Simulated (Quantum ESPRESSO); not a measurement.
# 2H-WSe2 on 2H-WS2, AA' stacking, stepped through the field along the normal, part 2 of 4

Wanted: a table for 2H-WSe2 on 2H-WS2, AA' stacking against the field along the normal, and what can be fitted to it.

Quantum ESPRESSO 7.5; plane-wave DFT, PBE, GBRV ultrasoft pseudopotentials.

So far. Step 2 (Relaxing cell and ions of the reference):  The last row is no step: it is a fresh SCF in the final cell with a new plane-wave basis, +2 meV from the row before.

## (3) Ground state, 0 V/Å

The self-consistent run of this member.

Level of this step: plane-wave DFT, PBE, GBRV ultrasoft pseudopotentials (Quantum ESPRESSO 7.5).

File m0.scf.in:

```
&control
  prefix = 'm0.scf'
  outdir = './out'
  pseudo_dir = './pseudo'
  calculation = 'scf'
  tprnfor = .true.
  tefield = .true.
  dipfield = .true.
/
&system
  ibrav = 0
  nat = 6
  ntyp = 3
  ecutwfc = 40
  ecutrho = 200
  occupations = 'smearing'
  smearing = 'fd'
  degauss = 0.002
  edir = 3
  emaxpos = 0.97
  eopreg = 0.04
  eamp = 0.0
  nbnd = 32
/
&electrons
  conv_thr = 1e-09
  mixing_beta = 0.4
  electron_maxstep = 120
  mixing_mode = 'plain'
/
ATOMIC_SPECIES
  S   32.0600  s_pbe_v1.4.uspp.F.UPF
  W   183.8400  w_pbe_v1.2.uspp.F.UPF
  Se  78.9710  se_pbe_v1.uspp.F.UPF
CELL_PARAMETERS angstrom
  3.21901358400000 0.00000000000000 0.00000000000000
  -1.60950679200000 2.78774753900000 0.00000000000000
  0.00000000000000 0.00000000000000 27.41596816600000
ATOMIC_POSITIONS crystal
  S   0.333333333300 0.666666666700 0.326046893600
  W   0.000000000000 0.000000000000 0.382812430000
  S   0.333333333300 0.666666666700 0.439544066900
  Se  0.000000000000 0.000000000000 0.549972544400
  W   0.333333333300 0.666666666700 0.612363363100
  Se  0.000000000000 0.000000000000 0.674776750500
K_POINTS automatic
  12 12 1 0 0 0
```

On the command line:

```sh
> OMP_NUM_THREADS=1 mpirun -n 4 pw.x -nk 4 -in m0.scf.in > m0.scf.out
```

Output:

```text
[banner, memory and clock lines left out]
Program PWSCF v.7.5 starts
[citation notice left out]

[...]
bravais-lattice index     =            0
     lattice parameter (alat)  =       6.0831  a.u.
     unit-cell volume          =    1660.2613 (a.u.)^3
     number of atoms/cell      =            6
     number of atomic types    =            3
     number of electrons       =        52.00
     number of Kohn-Sham states=           32
     kinetic-energy cutoff     =      40.0000  Ry
     charge density cutoff     =     200.0000  Ry
     scf convergence threshold =      1.0E-09
     mixing beta               =       0.4000
     number of iterations used =            8  plain     mixing
     Exchange-correlation= SLA  PW   PBE  PBE
                           (   1   4   3   4   0   0   0)

[...]
PseudoPot. # 1 for S  read from file:
     ./pseudo/s_pbe_v1.4.uspp.F.UPF
     Pseudo is Ultrasoft + core correction, Zval =  6.0
     Generated by new atomic code, or converted to UPF format
     Using radial grid of  907 points,  6 beta functions with:
                l(1) =   0
                l(2) =   0
                l(3) =   1
                l(4) =   1
                l(5) =   2
                l(6) =   2
     Q(r) pseudized with  8 coefficients,  rinner =    1.300   1.300   1.300
                                                       1.300   1.300

     PseudoPot. # 2 for W  read from file:
     ./pseudo/w_pbe_v1.2.uspp.F.UPF
     Pseudo is Ultrasoft + core correction, Zval = 14.0
     Generated by new atomic code, or converted to UPF format
     Using radial grid of  923 points,  8 beta functions with:
                l(1) =   0
                l(2) =   0
                l(3) =   0
                l(4) =   1
                l(5) =   1
                l(6) =   2
                l(7) =   2
                l(8) =   3
     Q(r) pseudized with  6 coefficients,  rinner =    1.350   1.350   1.350
                                                       1.350   1.350   1.350
                                                       1.350

     PseudoPot. # 3 for Se read from file:
     ./pseudo/se_pbe_v1.uspp.F.UPF
     Pseudo is Ultrasoft + core correction, Zval =  6.0
     Generated by new atomic code, or converted to UPF format
     Using radial grid of  877 points,  6 beta functions with:
                l(1) =   0
                l(2) =   0
                l(3) =   1
                l(4) =   1
                l(5) =   2
                l(6) =   2
     Q(r) pseudized with  8 coefficients,  rinner =    1.300   1.300   1.300
                                                       1.300   1.300

     atomic species   valence    mass     pseudopotential
     S                 6.00    32.06000     S ( 1.00)
     W                14.00   183.84000     W ( 1.00)
     Se                6.00    78.97100     Se( 1.00)

     No symmetry found

[...]
number of k points=    74  Fermi-Dirac smearing, width (Ry)=  0.0020
[...]
Dense  grid:    79475 G-vectors     FFT dimensions: (  27,  27, 240)

     Smooth grid:    56849 G-vectors     FFT dimensions: (  25,  25, 216)

     Initial potential from superposition of free atoms

     starting charge      51.7991, renormalised to      52.0000

     negative rho (up, down):  1.321E-01 0.000E+00

     Adding external electric field

     Computed dipole along edir(3) :
        Dipole                0.0004 Ry au,          0.0010 Debye
        Dipole field          0.0000 Ry au,

        Potential amp.       -0.0003 Ry
        Total length         49.7363 bohr

     Starting wfcs are   42 randomized atomic wfcs

     per-process dynamical memory:   128.1 Mb

     Self-consistent Calculation

     iteration #  1     ecut=    40.00 Ry     beta= 0.40
     Davidson diagonalization with overlap
     ethr =  1.00E-02,  avg # of iterations =  2.2

     Threshold (ethr) on eigenvalues was too large:
     Diagonalizing with lowered threshold

     Davidson diagonalization with overlap
     ethr =  3.33E-04,  avg # of iterations =  2.2

     negative rho (up, down):  1.339E-01 0.000E+00

     Adding external electric field

     Computed dipole along edir(3) :
        Dipole               -0.0181 Ry au,         -0.0461 Debye
        Dipole field         -0.0001 Ry au,

        Potential amp.        0.0136 Ry
        Total length         49.7363 bohr

     total energy              =    -453.93649446 Ry
     estimated scf accuracy    <       0.19805448 Ry

     iteration #  2     ecut=    40.00 Ry     beta= 0.40
[...]
negative rho (up, down):  1.347E-01 0.000E+00

[...]
Dipole                0.2649 Ry au,          0.6734 Debye
[...]
total energy              =    -453.91957649 Ry
     estimated scf accuracy    <       0.20993935 Ry

     iteration #  3     ecut=    40.00 Ry     beta= 0.40
[...]
negative rho (up, down):  1.356E-01 0.000E+00

[...]
Dipole               -0.1509 Ry au,         -0.3835 Debye
[...]
total energy              =    -453.93426071 Ry
     estimated scf accuracy    <       0.27210874 Ry

     iteration #  4     ecut=    40.00 Ry     beta= 0.40
[...]
negative rho (up, down):  1.365E-01 0.000E+00

[...]
Dipole                0.0066 Ry au,          0.0167 Debye
[...]
total energy              =    -453.95857745 Ry
     estimated scf accuracy    <       0.10306283 Ry

     iteration #  5     ecut=    40.00 Ry     beta= 0.40
[...]
negative rho (up, down):  1.369E-01 0.000E+00

[...]
Dipole                0.0209 Ry au,          0.0530 Debye
[...]
total energy              =    -453.96673545 Ry
     estimated scf accuracy    <       0.00932911 Ry

     iteration #  6     ecut=    40.00 Ry     beta= 0.40
[...]
negative rho (up, down):  1.377E-01 0.000E+00

[...]
Dipole                0.0125 Ry au,          0.0317 Debye
[...]
total energy              =    -453.96808180 Ry
     estimated scf accuracy    <       0.00414354 Ry

[...]
iteration # 11     ecut=    40.00 Ry     beta= 0.40
[...]
negative rho (up, down):  1.380E-01 0.000E+00

[...]
Dipole                0.0087 Ry au,          0.0221 Debye
[...]
total energy              =    -453.96854148 Ry
     estimated scf accuracy    <       0.00000062 Ry

     iteration # 12     ecut=    40.00 Ry     beta= 0.40
[...]
negative rho (up, down):  1.380E-01 0.000E+00

[...]
Dipole                0.0083 Ry au,          0.0211 Debye
[...]
total energy              =    -453.96854171 Ry
     estimated scf accuracy    <       0.00000020 Ry

     iteration # 13     ecut=    40.00 Ry     beta= 0.40
[...]
negative rho (up, down):  1.380E-01 0.000E+00

[...]
Dipole                0.0084 Ry au,          0.0213 Debye
[...]
total energy              =    -453.96854176 Ry
     estimated scf accuracy    <       0.00000002 Ry

     iteration # 14     ecut=    40.00 Ry     beta= 0.40
[...]
negative rho (up, down):  1.380E-01 0.000E+00

[...]
Dipole                0.0084 Ry au,          0.0213 Debye
[...]
End of self-consistent calculation

          k = 0.0000 0.0000 0.0000 (  7089 PWs)   bands (ev):

   -72.2462 -71.4533 -36.4572 -36.3409 -36.3409 -35.7420 -35.5364 -35.5364
   -12.8596 -12.4910 -11.3645 -11.1135  -4.5727  -3.8305  -1.0961  -1.0961
    -0.6399   0.1188   0.1188   0.3814   0.3814   0.5294   1.5595   1.5595
     1.7096   2.4184   4.6260   4.6260   4.8144   4.8144   5.7058   5.7058

          k = 0.0000 0.0962 0.0000 (  7053 PWs)   bands (ev):

   -72.2453 -71.4523 -36.4533 -36.3610 -36.3454 -35.7379 -35.5560 -35.5408
   -12.7503 -12.3777 -11.3070 -11.0700  -4.4407  -3.6886  -1.3828  -0.9895
    -0.8677  -0.0854  -0.0522   0.0459   0.4934   0.5901   1.3656   1.4973
     1.7075   2.2797   4.5446   4.6251   4.7114   4.8364   5.3329   5.4601

[...]
the Fermi energy is     3.0061 ev

!    total energy              =    -453.96854176 Ry
     estimated scf accuracy    <          6.1E-10 Ry
     smearing contrib. (-TS)   =      -0.00000000 Ry
     internal energy E=F+TS    =    -453.96854176 Ry

     The total energy is F=E-TS. E is the sum of the following terms:
     one-electron contribution =   -3157.68795418 Ry
     hartree contribution      =    1583.68628880 Ry
     xc contribution           =    -158.97134283 Ry
     ewald contribution        =    1279.00446592 Ry
     electric field correction =       0.00000053 Ry

     convergence has been achieved in  14 iterations

     negative rho (up, down):  1.380E-01 0.000E+00

     Forces acting on atoms (cartesian axes, Ry/au):

     atom    1 type  1   force =    -0.00000012   -0.00000003   -0.00412953
     atom    2 type  2   force =     0.00000010   -0.00000006   -0.00296338
     atom    3 type  1   force =    -0.00000007    0.00000008   -0.00033417
     atom    4 type  3   force =    -0.00000012   -0.00000003   -0.00005983
     atom    5 type  2   force =     0.00000027    0.00000006    0.00239686
     atom    6 type  3   force =    -0.00000007   -0.00000002    0.00509005

     Total force =     0.007590     Total SCF correction =     0.000039

[...]
```

Run time: 1.8 min. Hardware: 4 MPI ranks of Arm Neoverse V2, shared host; peak memory 1.1 GiB; 7.2 min of CPU time.

Read from the output:

```
free energy                          : -6176.5567 eV
Fermi energy                         : 3.006 eV
dipole along the normal              : 0.004435 e·Å
valence top, on the run's zero       : 2.521 eV
conduction bottom, on the run's zero : 3.492 eV
gap by band count                    : 0.9715 eV
```

## (4) Electrostatic potential, 0 V/Å

plot_num = 11 writes the bare and Hartree potential, from which vacuum levels or, in a crystal, the mean potential are read.

File m0.pot.in:

```
&inputpp
  prefix = 'm0.scf'
  outdir = './out'
  filplot = 'm0.pot.dat'
  plot_num = 11
/
```

On the command line:

```sh
> OMP_NUM_THREADS=1 mpirun -n 4 pp.x -in m0.pot.in > m0.pot.out
```

Output:

```text
[banner, memory and clock lines left out]
Program POST-PROC v.7.5 starts

          URL

     ./out/m0.scf.save/

     IMPORTANT: XC functional enforced from input :
     Exchange-correlation= PBE
                           (   1   4   3   4   0   0   0)
     Any further DFT definition will be discarded
     Please, verify this is what you really want

     negative rho (up, down):  1.380E-01 0.000E+00

     Adding external electric field

     Computed dipole along edir(3) :
        Dipole                0.0084 Ry au,          0.0213 Debye
        Dipole field          0.0001 Ry au,

        Potential amp.       -0.0063 Ry
        Total length         49.7363 bohr

     Calling punch_plot, plot_num =  11

     Adding external electric field

     Computed dipole along edir(3) :
        Dipole                0.0084 Ry au,          0.0213 Debye
        Dipole field          0.0001 Ry au,

        Potential amp.       -0.0063 Ry
        Total length         49.7363 bohr

     Writing data to file  m0.pot.dat
     Message from routine chdens:
     namelist plot not found or invalid, exiting
```

Wall time 1.2 s (4 MPI ranks); peak memory 0.17 GiB; 4.4 s of CPU time.

Read from the output:

* slope of the potential above: 5.64e-5 eV/Å
* upper vacuum line continued to the top atoms, over the valence top: 4.989 eV
* slope of the potential below: -3.82e-5 eV/Å
* lower vacuum line continued to the bottom atoms, over the valence top: 5.078 eV
* vacuum level at the upper face over the valence top of the mesh: 4.989 eV
* vacuum level at the lower face over the valence top of the mesh: 5.078 eV

The potential energy, planar mean oscillates, so the rows of the table below give means over windows of 1 Å about each position, cut where the curve ends. Its maxima inside the range that stand out by 2 % of the span (Å: eV): 9.6: -6.89, 11.3: -6.93, 13.5: 4.04, 15.9: -5.38, 17.7: -5.37. Its minima: 9.0: -13.6, 10.5: -12.6, 12.0: -13.8, 15.1: -17.3, 16.8: -11.8, 18.5: -17.3.

Electrostatic potential energy of an electron, with the sawtooth; zero at the highest filled level of the SCF mesh. The potential energy, planar mean by z; means over each step:

```tsv
z (Å)	potential energy, planar mean (eV)
0	5.07
1	5.08
2	5.08
3	5.08
4	5.08
5	5.08
6	5.07
7	4.91
8	1.30
9	-11.1
10	-9.62
11	-9.60
12	-11.1
13	1.23
14	1.66
15	-13.5
16	-7.66
17	-10.2
18	-10.3
19	-7.49
20	4.08
21	4.94
22	4.99
23	4.99
24	4.99
25	4.99
26	4.99
27	5.01
```

(Part 2 of 4 ends here.)

[Logs are printed without paths, hosts, clocks, repeated set-up lines and the standing remarks that a program may print on its own settings, such as how far it seeks lower states.]

[Hosts, paths, dates, database ids (printed as entryN), source tags and the programs' standing remarks are cut or masked in the printed files.]

[Maps of the electrostatic potential energy from the unnamed code leave out the sawtooth potential of an applied field or a dipole correction, so their vacuum need not be flat; planar profiles and work functions include it.]
